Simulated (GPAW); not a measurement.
# Optical response of PbI2

Wanted: where PbI2 starts to absorb, how strongly, and its refractive index.

Main program and level: GPAW 26.7.0; DFT, PBE, plane-wave PAW (GPAW data sets), scalar-relativistic, RPA, optical limit.

### 1. The starting structure

It takes space group P-3m1 (No. 164, trigonal). The conventional cell has a = 4.555 Å, b = 4.555 Å, c = 6.977 Å, α = 90.00°, β = 90.00°, γ = 120.00°. Nearest to Pb lie 6 I at 3.21 Å. Nearest to I lie 3 Pb at 3.21 Å. Farther neighbours and most contacts between anions are not listed.

### 2. Ground state

The self-consistent density comes first; it also tells whether there is a gap, which decides the occupations and the need for a Drude term.

This step: DFT, PBE, plane-wave PAW (GPAW data sets), scalar-relativistic, ground state (GPAW 26.7.0).

Contents of gs.py:

```python
from ase import Atoms
from ase.dft.bandgap import bandgap
from gpaw import GPAW, PW, FermiDirac

atoms = Atoms(['Pb', 'I', 'I'],
              cell=[[4.554999999978, 0.000000000000, 0.000000000000],
                    [-2.277499999989, 3.944745714219, 0.000000000000],
                    [0.000000000000, 0.000000000000, 6.977000000000]],
              scaled_positions=[[0.000000000000, 0.000000000000, 0.000000000000],
                                [0.666666666667, 0.333333333333, 0.735000000000],
                                [0.333333333333, 0.666666666667, 0.265000000000]],
              pbc=[True, True, True])
atoms.calc = GPAW(mode=PW(500), xc='PBE', kpts={'size': (6, 6, 4), 'gamma': True},
                  occupations=FermiDirac(0.05), maxiter=150, txt='gs.txt')
print('energy (eV)', atoms.get_potential_energy())
print('Fermi level (eV)', atoms.calc.get_fermi_level())
print('valence electrons', atoms.calc.get_number_of_electrons())
print('gap (eV)', bandgap(atoms.calc, output=None)[0])
print('direct gap (eV)', bandgap(atoms.calc, direct=True, output=None)[0])
atoms.calc.write('gs.gpw')
```

Started as:

```sh
OMP_NUM_THREADS=1 python gs.py
```

Numbers of over 12 decimals in the logs are rounded to 6 here.

Output:

```text
__  _  _
 | _ |_)|_||  |
 |__||  | ||/\| - 26.7.0

Versions:
  Python: 3.12.14
  ASE:    3.29.0
  Numpy:  2.5.5
  Scipy:  1.18.1
  Libxc:  7.0.0

Input parameters:
  mode=PW(ecut=500.0),
  kpts=MonkhorstPack(size=(6, 6, 4), gamma=True),
  maxiter=150,
  occupations=Occupations(name='fermi-dirac', width=0.05, fixmagmom=False),
  xc=XC(name='PBE')

Diagonalizing LCAO Hamiltonian
Converting LCAO to pw mode

             I

         I

       Pb

Atoms  # Å, Bohr magnetons
|   | symbol |         x |        y |        z |    initial magnetic moments |
| 0 |     Pb |  0.000000 | 0.000000 | 0.000000 | ( 0.0000,  0.0000,  0.0000) |
| 1 |      I |  2.277500 | 1.314915 | 5.128095 | ( 0.0000,  0.0000,  0.0000) |
| 2 |      I | -0.000000 | 2.629830 | 1.848905 | ( 0.0000,  0.0000,  0.0000) |

Unit cell  # Å
| periodic |         x |        y |        z |  lengths |     angles |
|      yes |  4.555000 | 0.000000 | 0.000000 | 4.555000 |  90.000000 |
|      yes | -2.277500 | 3.944746 | 0.000000 | 4.555000 |  90.000000 |
|      yes |  0.000000 | 0.000000 | 6.977000 | 6.977000 | 120.000000 |

Number of symmetries: 12
Symmetry operations  # r_c * U_cc + t_c -> r_c
|    | kind |            matrix            |
|  0 |  σ   |  1, 1, 0,  0,-1, 0,  0, 0, 1 |
|  1 |  S6  |  1, 1, 0, -1, 0, 0,  0, 0,-1 |
|  2 |  E   |  1, 0, 0,  0, 1, 0,  0, 0, 1 |
|  3 |  C2  |  1, 0, 0, -1,-1, 0,  0, 0,-1 |
|  4 |  C2  |  0, 1, 0,  1, 0, 0,  0, 0,-1 |
|  5 |  C3  |  0, 1, 0, -1,-1, 0,  0, 0, 1 |
|  6 |  S6  |  0,-1, 0,  1, 1, 0,  0, 0,-1 |
|  7 |  σ   |  0,-1, 0, -1, 0, 0,  0, 0, 1 |
|  8 |  σ   | -1, 0, 0,  1, 1, 0,  0, 0, 1 |
|  9 |  i   | -1, 0, 0,  0,-1, 0,  0, 0,-1 |
| 10 |  C3  | -1,-1, 0,  1, 0, 0,  0, 0, 1 |
| 11 |  C2  | -1,-1, 0,  0, 1, 0,  0, 0,-1 |

BZ-sampling:
  Number of BZ points: 144
  Number of IBZ points: 24

  Monkhorst-Pack size: [6, 6, 4]
  Monkhorst-Pack shift: [0.083333, 0.083333, 0.125]

K-points  # in reciprocal-cell coordinates
|     |                                coordinates |     weight |
|   0 | (  0.00000000,   0.00000000,   0.00000000) | 0.00694444 |
|   1 | (  0.00000000,   0.00000000,   0.25000000) | 0.01388889 |
|   2 | (  0.00000000,   0.00000000,   0.50000000) | 0.00694444 |
|   3 | (  0.16666667,   0.00000000,  -0.25000000) | 0.04166667 |
|   4 | (  0.16666667,   0.00000000,   0.00000000) | 0.04166667 |
|   5 | (  0.16666667,   0.00000000,   0.25000000) | 0.04166667 |
|   6 | (  0.16666667,   0.00000000,   0.50000000) | 0.04166667 |
|   7 | (  0.33333333,  -0.16666667,   0.00000000) | 0.04166667 |
|   8 | (  0.33333333,  -0.16666667,   0.25000000) | 0.08333333 |
|   9 | (  0.33333333,  -0.16666667,   0.50000000) | 0.04166667 |
| ... |                                            |            |
|  23 | (  0.50000000,   0.50000000,   0.50000000) | 0.02083333 |

Plane wave coefficients: 3200
Cutoff: 500.0 eV

Spin-components: 1 (collinear spins)
Bands:           17
Projectors:      16
Spin-degeneracy: 2
Datatype:        complex128

Parallelization:
  kpt:    1
  domain: 1
  band:   1

Density:
  Valence electrons: 28.0
  Components: 1
  Grid points: [24 24 36]
  Charge: 0.0  # |e|

Potential:
  Grid points: [24 24 36]

species:
  Pb:
    name:    Lead
    id:
    Z:       82.0
    valence: 14
    core:    68
    charge:  0.0  # [|e|]
    compensation charges:
      type: gauss
      rc: 0.38  # [Å]
      lmax: 2
    cutoffs:
      filter: 2.36  # [Å]
      core: 2.43  # [Å]
    projectors
    | kind |    occ | energy [eV] | rcut [Å] |
    |   6s |  2.000 |     -11.969 |    1.259 |
    |   6p |  2.000 |      -3.506 |    1.275 |
    |   5d | 10.000 |     -21.211 |    1.217 |
    |    s |        |      15.243 |    1.259 |
    |    p |        |      23.705 |    1.275 |
    |    d |        |       6.001 |    1.217 |

    Using partial waves for Pb as LCAO basis

  I:
    name:    Iodine
    id:
    Z:       53.0
    valence: 7
    core:    46
    charge:  0.0  # [|e|]
    compensation charges:
      type: gauss
      rc: 0.37  # [Å]
      lmax: 2
    cutoffs:
      filter: 2.06  # [Å]
      core: 2.90  # [Å]
    projectors
    | kind |    occ | energy [eV] | rcut [Å] |
    |   5s |  2.000 |     -17.382 |    1.164 |
    |   5p |  5.000 |      -7.088 |    1.164 |
    |    s |        |       9.829 |    1.164 |
    |    p |        |      20.123 |    1.164 |
    |    d |        |       0.000 |    1.164 |

    Using partial waves for I as LCAO basis

Reference energy: -954356.054697  # eV

eigensolver:
  PPCG
  Converge bands: occupied
  niter=2

density mixing:
  MSR1-Mixer
  Pratt-step length: 0.05
  Maximum mixing coefficient: 0.75
  Old densities: 10
  SVD Regularization: 0.005
  Good broyden scale: 1.0
  Trust region scale: 1.0
  Backstep threshold: 4.0
  History deletion threshold: 6.0
  Fourier metric: weight=20.0, sigma=0.015

occupation numbers:
  Fermi-Dirac:
    width: 0.0500  # eV

poisson solver:
  ecut: 4000.0  # eV

xc functional:
  name: PBE with 2 nearest neighbor stencil

convergence criteria:
- Maximum [total energy] change in last 3 cyles: 0.0005 eV / valence electron
- Maximum integral of absolute [dens]ity change: 0.0001 electrons / valence electron
- Maximum integral of absolute [eigenst]ate change: 4e-08 eV^2 / valence electron
maximum number of iterations: 150

SCF iterations
|iter     |      energy | eigst |  dens |
|iter:   1||   -8.896951 | -0.19 |       |
|iter:   2||   -8.857518 | -1.92 | -1.37 |
|iter:   3||   -8.739025 | -1.78 | -1.42 |
|iter:   4||   -8.738891 | -2.83 | -1.87 |
|iter:   5||   -8.740026c| -4.37 | -2.37 |
|iter:   6||   -8.740038c| -5.24 | -3.31 |
|iter:   7||   -8.740040c| -6.38 | -3.75 |
|iter:   8||   -8.740040c| -7.17 | -4.18c|
|iter:   9||   -8.740040c| -7.59c| -4.85c|

Converged in 9 steps
SCF loop duration: 15.194 s (1.688 s/step)
Energy contributions relative to reference atoms: (reference = -954356.054697)

Energy contributions:
  Kinetic:          24.436347
  Coulomb:         -24.560061
  Zero:             -0.066815
  External:          0.000000
  Xc:               -8.549511
  Entropy:          -0.000000
  Spinorbit:         0.000000
  ----------------------------
  Free energy:      -8.740040
  Extrapolated:     -8.740040

dipole moment: (-9.638103, -16.693684, -29.525815)  # |e|*Ang

Fermi level: 3.977
Eigenvalues  # (at kpt = [0.000, 0.000, 0.000])
| band index |      eig [eV] | occ [0-2] |
|          0 |       -13.408 |     2.000 |
|        ... |               |           |
|          6 |        -8.756 |     2.000 |
|          7 |        -4.128 |     2.000 |
|          8 |         1.559 |     2.000 |
|          9 |         1.665 |     2.000 |
|         10 |         1.665 |     2.000 |
|         11 |         1.761 |     2.000 |
|         12 |         1.761 |     2.000 |
|         13 |         1.986 |     2.000 |
|         14 |         5.152 |     0.000 |
|         15 |         6.051 |     0.000 |
|         16 |         6.051 |     0.000 |

Gap: 2.196 eV
Transition (v -> c):
  (s=0, k=2, n=13, [0.00, 0.00, 0.50]) -> (s=0, k=2, n=14, [0.00, 0.00, 0.50])
No difference between direct/indirect transitions

--- standard output ---
energy (eV) -8.740040
Fermi level (eV) 3.976965
valence electrons 28.0
gap (eV) 2.195659
direct gap (eV) 2.195659
```

It took 17 s on 1 thread of Arm Neoverse V2, shared host; peak memory 0.19 GiB.

This step gave:

| Property | Result |
| --- | --- |
| energy | -8.740 eV |
| Fermi energy | 3.977 eV |
| gap on the k-mesh | 2.196 eV |
| direct gap on the mesh | 2.196 eV |
| electrons | 28 |

There is a gap, 2.20 eV on this mesh (points off the mesh can give less), so no carriers' term is needed.

### 3. Bands for the response

At the fixed density, many empty bands are solved on the mesh of the response, since the spectrum sums over them.

This step: DFT, PBE, plane-wave PAW (GPAW data sets), scalar-relativistic, bands at fixed density (GPAW 26.7.0).

Contents of nscf.py:

```python
from ase.dft.bandgap import bandgap
from gpaw import GPAW, FermiDirac

calc = GPAW('gs.gpw').fixed_density(kpts={'size': (8, 8, 5), 'gamma': True}, nbands=78, convergence={'bands': 72},
                                    occupations=FermiDirac(0.001), txt='nscf.txt')
print('gap (eV)', bandgap(calc, output=None)[0])
print('direct gap (eV)', bandgap(calc, direct=True, output=None)[0])
print('top band over the Fermi level (eV)', min(calc.get_eigenvalues(kpt=k)[71] for k in range(len(calc.get_ibz_k_points()))) - calc.get_fermi_level())
calc.write('full.gpw', mode='all')
```

Started as:

```sh
OMP_NUM_THREADS=1 python nscf.py
```

Output:

```text
Diagonalizing LCAO Hamiltonian
Converting LCAO to pw mode
convergence criteria:
- Maximum integral of absolute [eigenst]ate change: 4e-08 eV^2 / valence electron
maximum number of iterations: 150

SCF iterations
|iter     |      energy | eigst |  dens |
|iter:   1||             | +3.85 |       |
|iter:   2||             | +2.60 |       |
|iter:   3||             | +1.70 |       |
|iter:   4||             | +0.82 |       |
|iter:   5||             | +0.25 |       |
|iter:   6||             | -0.25 |       |
|iter:   7||             | -0.72 |       |
|iter:   8||             | -1.18 |       |
|iter:   9||             | -1.62 |       |
|iter:  10||             | -2.11 |       |
|iter:  11||             | -2.57 |       |
|iter:  12||             | -3.10 |       |
|iter:  13||             | -3.57 |       |
|iter:  14||             | -4.07 |       |
|iter:  15||             | -4.54 |       |
|iter:  16||             | -5.04 |       |
|iter:  17||             | -5.49 |       |
|iter:  18||             | -5.97 |       |
|iter:  19||             | -6.42 |       |
|iter:  20||             | -6.78 |       |
|iter:  21||             | -7.14 |       |
|iter:  22||             | -7.41c|       |
SCF steps: 22
  __  _  _
 | _ |_)|_||  |
 |__||  | ||/\| - 26.7.0

Versions:
  Python: 3.12.14
  ASE:    3.29.0
  Numpy:  2.5.5
  Scipy:  1.18.1
  Libxc:  7.0.0

Input parameters:
  mode=PW(ecut=500.0),
  convergence={'bands': 72},
  gpts=array([24, 24, 36]),
  kpts=MonkhorstPack(size=(8, 8, 5), gamma=True),
  maxiter=150,
  nbands=78,
  occupations=Occupations(name='fermi-dirac', width=0.001, fixmagmom=False),
  parallel={},
  xc=XC(name='PBE')

--- standard output ---
gap (eV) 2.266499
direct gap (eV) 2.266499
top band over the Fermi level (eV) 29.242675
```

Wall time 4.8 min (1 thread); peak memory 0.36 GiB.

This step gave:

* gap on the k-mesh: 2.266 eV
* direct gap on the mesh: 2.266 eV

### 4. Dielectric function, RPA

Local fields let the induced charge screen the field inside the cell, which as a rule lowers ε, most along directions where the density is uneven.

This step: DFT, PBE, plane-wave PAW (GPAW data sets), scalar-relativistic, RPA, optical limit (GPAW 26.7.0).

Contents of df.py:

```python
from gpaw.response.df import DielectricFunction

df = DielectricFunction('full.gpw', frequencies={'type': 'nonlinear', 'domega0': 0.03, 'omega2': 8},
                        ecut=60,
                        eta=0.2,
                        nbands=72,
                        txt='df.txt')
for direction in ['x', 'z']:
    df.get_dielectric_function(xc='RPA', direction=direction, filename=f'df_{direction}.csv')
```

Started as:

```sh
OMP_NUM_THREADS=1 python df.py
```

Output:

```text
Using integrator: PointIntegrator
NonLinearFrequencyDescriptor(from 0.000 to 49.084 eV, 463 points)
Nonperiodic BCs:  [False False False]
Using integrator: PointIntegrator
NonLinearFrequencyDescriptor(from 0.000 to 49.084 eV, 463 points)
Nonperiodic BCs:  [False False False]

Calculating chi0 body with:
    Ground state adapter containing:
    Number of spins: 1
    Number of kpoints: 320
    Number of irreducible kpoints: 40
    Number of completely occupied states: 14
    Number of partially occupied states: 14

    Linear response parametrization:
    q_c: [0.0, 0.0, 0.0]
    Number of frequency points: 463
    Planewave cutoff: 60.0
    Number of bands: 72
    Number of planewaves: 135
    Broadening (eta): 0.2

Integrating chi0 body.

Symmetries of q_c:
    Direct symmetries (Uq -> q): 12
    Indirect symmetries (TUq -> q): 0
In total 12 allowed symmetries.

40 groups of equivalent kpoints. 87.5% reduction.

Integral kind: spectral function

Calculating chi0 optical extensions with:
    Ground state adapter containing:
    Number of spins: 1
    Number of kpoints: 320
    Number of irreducible kpoints: 40
    Number of completely occupied states: 14
    Number of partially occupied states: 14

    Linear response parametrization:
    Number of frequency points: 463
    Planewave cutoff: 60.0
    Number of bands: 72
    Number of planewaves: 135
    Broadening (eta): 0.2
Integrating chi0 head and wings.

Symmetries of q_c:
    Direct symmetries (Uq -> q): 12
    Indirect symmetries (TUq -> q): 0
In total 12 allowed symmetries.

40 groups of equivalent kpoints. 87.5% reduction.

Integral kind: spectral function wings
```

Wall time 30 s (1 thread); peak memory 0.65 GiB.

Read-outs, printed or worked out from the files:

* electronic dielectric constant ε∞, mean over x, y and z (by symmetry where fewer were run): 5.693
* main peak of Im epsilon, first axis: 4.205 eV

Some rows of df_x.csv (energy; Re and Im without local fields; Re and Im with them):

```text
0.000000, 7.258129, 0.000000, 6.238598, 0.000000
0.555532, 7.363472, 0.078388, 6.324297, 0.063721
1.143969, 7.738010, 0.187119, 6.628327, 0.151572
1.768324, 8.588826, 0.396384, 7.315274, 0.318655
2.431988, 10.645363, 1.112738, 8.957460, 0.882924
3.138794, 15.029405, 6.791746, 12.370264, 5.105033
3.893091, 6.374576, 14.302694, 6.490435, 11.252135
4.699832, -3.788231, 8.786383, -2.600777, 8.964760
5.564682, -2.080193, 3.300835, -2.448808, 3.612324
6.494155, 0.492378, 2.155597, -0.419600, 1.618027
7.495775, 1.562278, 4.298970, 1.119870, 2.351751
8.578281, -0.097606, 2.967405, 0.222134, 1.979792
9.751884, -0.218231, 2.333647, 0.141725, 1.637948
11.028587, -0.685730, 2.214043, 0.323048, 1.490054
12.422601, -0.707783, 1.001765, -0.336891, 1.248234
13.950874, -0.122894, 0.614086, 0.090736, 0.579424
15.633783, 0.024604, 0.685136, 0.533219, 0.494451
17.496047, 0.272134, 0.334115, 0.498994, 0.468348
19.567954, 0.450699, 0.581801, 0.585635, 0.553669
```

The Im ε has structure finer than the step of the table below, so its rows give means over 1 eV, whole bins alone (the curve runs from 0 to 21.9 eV). Peaks (eV: height): E ∥ x 4.2: 12.5; E ∥ z 4.2: 5.21, 6.5: 6.63, 8.0: 3.53.

Values under the direct gap are tails of Lorentzian lines. The Im ε by photon energy; means over each step:

| photon energy (eV) | E ∥ x | E ∥ z |
| --- | --- | --- |
| 1 | 0.132 | 0.0608 |
| 2 | 0.489 | 0.233 |
| 3 | 4.43 | 1.24 |
| 4 | 11.6 | 4.35 |
| 5 | 6.99 | 4.78 |
| 6 | 2.53 | 4.84 |
| 7 | 1.74 | 4.02 |
| 8 | 2.50 | 3.17 |
| 9 | 1.97 | 2.75 |
| 10 | 1.64 | 2.19 |
| 11 | 1.50 | 1.70 |
| 12 | 1.55 | 1.53 |
| 13 | 0.895 | 1.03 |
| 14 | 0.590 | 0.607 |
| 15 | 0.480 | 0.474 |
| 16 | 0.573 | 0.505 |
| 17 | 0.545 | 0.448 |
| 18 | 0.478 | 0.442 |
| 19 | 0.529 | 0.488 |
| 20 | 0.599 | 0.514 |
| 21 | 0.446 | 0.510 |

(Continued in part 2 of 2.)

[Machine, clock and banner lines and Python warnings are left out of the logs.]

[Logs are printed without paths, hosts, clocks, repeated set-up lines and the standing remarks that a program may print on its own settings, such as how far it seeks lower states.]

[Hosts, paths, dates, database ids (printed as entryN), source tags and the programs' standing remarks are cut or masked in the printed files.]
